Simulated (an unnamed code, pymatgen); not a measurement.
## Powder patterns of NaMn with pymatgen

Aim: the powder lines of NaMn, from the structure by a short script. The structure is made up (other elements in a known structure type) and was relaxed with DFT (PBE) in that symmetry; it need not be stable.

Library: pymatgen 2026.9.24; kinematic powder X-ray diffraction, neutral independent atoms without anomalous dispersion, Lorentz-polarisation factor of an unpolarised beam without monochromator. For the neutron runs: kinematic powder neutron diffraction, constant wavelength, bound coherent scattering lengths of natural elements, Lorentz factor 1/(sin² θ cos θ), nuclear scattering alone.

## Run 1: Cu Kα (mean) X-rays, λ = 1.54184 Å

File sample.cif:

```cif
data_sample
_cell_length_a 3.59992
_cell_length_b 3.59992
_cell_length_c 3.59992
_cell_angle_alpha 90.0000
_cell_angle_beta 90.0000
_cell_angle_gamma 90.0000
_space_group_name_H-M_alt 'Pm-3m'
_space_group_IT_number 221
loop_
_space_group_symop_operation_xyz
  'x,y,z'
  '-x,-y,-z'
  '-y,x,z'
  'y,-x,-z'
  '-x,-y,z'
  'x,y,-z'
  'y,-x,z'
  '-y,x,-z'
  'x,-y,-z'
  '-x,y,z'
  '-y,-x,-z'
  'y,x,z'
  '-x,y,-z'
  'x,-y,z'
  'y,x,-z'
  '-y,-x,z'
  'z,x,y'
  '-z,-x,-y'
  'z,-y,x'
  '-z,y,-x'
  'z,-x,-y'
  '-z,x,y'
  'z,y,-x'
  '-z,-y,x'
  '-z,x,-y'
  'z,-x,y'
  '-z,-y,-x'
  'z,y,x'
  '-z,-x,y'
  'z,x,-y'
  '-z,y,x'
  'z,-y,-x'
  'y,z,x'
  '-y,-z,-x'
  'x,z,-y'
  '-x,-z,y'
  '-y,z,-x'
  'y,-z,x'
  '-x,z,y'
  'x,-z,-y'
  '-y,-z,x'
  'y,z,-x'
  '-x,-z,-y'
  'x,z,y'
  'y,-z,-x'
  '-y,z,x'
  'x,-z,y'
  '-x,z,-y'
loop_
_atom_site_label
_atom_site_type_symbol
_atom_site_fract_x
_atom_site_fract_y
_atom_site_fract_z
_atom_site_occupancy
  Mn1 Mn 0.500000 0.500000 0.500000 1
  Na1 Na 0.000000 0.000000 0.000000 1
```

run.py:

```python
from pymatgen.analysis.diffraction.xrd import XRDCalculator
from pymatgen.core import Structure

s = Structure.from_file("sample.cif")
print(s.composition.formula, "|", len(s), "sites | density %.3f g/cm^3" % s.density)
calc = XRDCalculator(wavelength="CuKa", debye_waller_factors={"Mn": 0.42, "Na": 0.46})
pat = calc.get_pattern(s, two_theta_range=(10, 120))
rows = sorted(zip(pat.y, pat.x, pat.d_hkls, pat.hkls), key=lambda r: -r[0])[:25]
print("the strongest lines\n     I   2theta       d  hkl")
for i, tt, d, hkls in rows:
    print("%6.1f %8.3f %7.4f  " % (i, tt, d) + " ".join("(" + " ".join(map(str, h["hkl"])) + ")x%d" % h["multiplicity"] for h in hkls))
```

```console
$ python run.py
```

```text
Na1 Mn1 | 2 sites | density 2.774 g/cm^3
the strongest lines
     I   2theta       d  hkl
 100.0   35.258  2.5455  (1 1 0)x12
  29.2   63.277  1.4697  (2 1 1)x24
  20.6   24.731  3.5999  (1 0 0)x6
  15.8   50.719  1.8000  (2 0 0)x6
  13.4  106.504  0.9621  (3 2 1)x48
  10.7   85.250  1.1384  (3 1 0)x24
   8.2   74.559  1.2728  (2 2 0)x12
   6.5   57.221  1.6099  (2 1 0)x24
   5.4   43.544  2.0784  (1 1 1)x8
   2.8   79.949  1.2000  (3 0 0)x6 (2 2 1)x24
   2.6   95.776  1.0392  (2 2 2)x8
   1.7   90.511  1.0854  (3 1 1)x24
   1.6  117.873  0.9000  (4 0 0)x6
   1.4  101.090  0.9984  (3 2 0)x24
```

It took 1.4 s on 4 threads of Arm Neoverse V1 (shared host), peak memory 0.16 GiB.

14 lines are printed; the strongest is 110 at 35.26° (d = 2.546 Å).

## Run 2: neutrons of λ = 1.1545 Å

Contents of run.py:

```python
from pymatgen.analysis.diffraction.neutron import NDCalculator
from pymatgen.core import Lattice, Structure

s = Structure.from_spacegroup(
    "Pm-3m", Lattice.cubic(3.59992),
    ["Mn", "Na"],
    [[0.5, 0.5, 0.5],
     [0, 0, 0]], tol=1e-3)
print(s.composition.formula, "|", len(s), "sites | density %.3f g/cm^3" % s.density)
calc = NDCalculator(wavelength=1.1545, debye_waller_factors={"Mn": 1.18, "Na": 1.65})
pat = calc.get_pattern(s, two_theta_range=(1, 80))
from math import pi
print("  2theta        Q        d        I  hkl")
for tt, d, i, hkls in zip(pat.x, pat.d_hkls, pat.y, pat.hkls):
    if i >= 0.5:
        print(f"{tt:8.3f} {2 * pi / d:8.4f} {d:8.4f} {i:8.2f}  " + " ".join("(" + " ".join(map(str, h["hkl"])) + ")x%d" % h["multiplicity"] for h in hkls))
```

```console
$ python run.py
```

```text
Na1 Mn1 | 2 sites | density 2.774 g/cm^3
  2theta        Q        d        I  hkl
  18.455   1.7454   3.5999   100.00  (1 0 0)x6
  32.250   3.0231   2.0784    40.96  (1 1 1)x8
  42.023   3.9028   1.6099    68.06  (2 1 0)x24
  57.508   5.2361   1.2000    40.52  (3 0 0)x6 (2 2 1)x24
  64.257   5.7887   1.0854    24.64  (3 1 1)x24
  70.641   6.2930   0.9984    19.43  (3 2 0)x24
```

Time and hardware: 1.4 s on 4 threads of Arm Neoverse V1, with other jobs on the host, peak memory 0.16 GiB.

6 lines are printed; the strongest is 100 at 18.45° (d = 3.600 Å).

## Run 3: Mo Kα1 X-rays, λ = 0.7093 Å

Contents of run.py:

```python
from pymatgen.analysis.diffraction.xrd import XRDCalculator
from pymatgen.core import Structure

s = Structure.from_file("sample.cif")
print(s.composition.formula, "|", len(s), "sites | density %.3f g/cm^3" % s.density)
calc = XRDCalculator(wavelength="MoKa1", debye_waller_factors={"Mn": 0.82, "Na": 1.01})
pat = calc.get_pattern(s, two_theta_range=(0, 60))
print("two_theta,d_spacing,intensity,reflections")
for tt, d, i, hkls in zip(pat.x, pat.d_hkls, pat.y, pat.hkls):
    if i < 0.1:
        continue
    print(f"{tt:.3f},{d:.4f},{i:.2f}," + " ".join("(" + " ".join(map(str, h["hkl"])) + ")x%d" % h["multiplicity"] for h in hkls))
```

```console
$ python run.py
```

```text
Na1 Mn1 | 2 sites | density 2.774 g/cm^3
two_theta,d_spacing,intensity,reflections
11.307,3.5999,20.06,(1 0 0)x6
16.017,2.5455,100.00,(1 1 0)x12
19.649,2.0784,5.63,(1 1 1)x8
22.727,1.8000,16.77,(2 0 0)x6
25.452,1.6099,7.20,(2 1 0)x24
27.928,1.4697,31.92,(2 1 1)x24
32.359,1.2728,8.83,(2 2 0)x12
34.381,1.2000,3.08,(3 0 0)x6 (2 2 1)x24
36.304,1.1384,10.63,(3 1 0)x24
38.142,1.0854,1.66,(3 1 1)x24
39.909,1.0392,2.26,(2 2 2)x8
41.612,0.9984,1.16,(3 2 0)x24
43.260,0.9621,9.00,(3 2 1)x48
46.415,0.9000,0.78,(4 0 0)x6
47.932,0.8731,1.24,(3 2 2)x24 (4 1 0)x24
49.413,0.8485,3.33,(4 1 1)x24 (3 3 0)x12
50.862,0.8259,0.47,(3 3 1)x24
52.281,0.8050,1.63,(4 2 0)x24
53.674,0.7856,0.73,(4 2 1)x48
55.043,0.7675,1.24,(3 3 2)x24
57.714,0.7348,0.96,(4 2 2)x24
59.021,0.7200,0.29,(4 3 0)x24 (5 0 0)x6
```

Time and hardware: 1.3 s on 4 threads of Arm Neoverse V1, on a shared host, peak memory 0.17 GiB.

22 lines are printed; the strongest is 110 at 16.02° (d = 2.546 Å).

## Run 4

File run.py:

```python
from pymatgen.analysis.diffraction.xrd import XRDCalculator
from pymatgen.core import Structure

s = Structure.from_file("sample.cif")
print(s.composition.formula, "|", len(s), "sites | density %.3f g/cm^3" % s.density)
calc = XRDCalculator(wavelength="MoKa", debye_waller_factors={"Mn": 40.0, "Na": 40.0})
pat = calc.get_pattern(s, two_theta_range=(1, 75))
print("2theta      d       I   hkl x multiplicity")
for tt, d, i, hkls in zip(pat.x, pat.d_hkls, pat.y, pat.hkls):
    if i >= 0.1:
        print("%7.3f %7.4f %7.2f  " % (tt, d, i) + " ".join("(" + " ".join(map(str, h["hkl"])) + ")x%d" % h["multiplicity"] for h in hkls))
```

```console
$ python run.py
```

```text
Na1 Mn1 | 2 sites | density 2.774 g/cm^3
2theta      d       I   hkl x multiplicity
 11.330  3.5999   90.04  (1 0 0)x6
 16.050  2.5455  100.00  (1 1 0)x12
 19.689  2.0784    1.22  (1 1 1)x8
 22.773  1.8000    0.82  (2 0 0)x6
```

Run time: 1.4 s on 4 threads of Arm Neoverse V1 (shared host), peak memory 0.17 GiB.

What went wrong?

The fault: Debye-Waller factor far too large. B = 40 Å² means r.m.s. displacements of 0.71 Å, past melting; high-angle lines vanish. This output isn't the pattern of the compound under the conditions meant.

**Reading.** The cell of run 1 is cubic, Pm-3m. In the true structure no condition holds for general hkl: the lattice is primitive. The space group sets no further condition on zones or rows. Absences alone leave P23, Pm-3, P432, P-43m and Pm-3m; intensities must choose among them.

[Logs are printed without paths, hosts, clocks, repeated set-up lines and the standing remarks that a program may print on its own settings, such as how far it seeks lower states.]

[A formula made up here can match a known compound.]
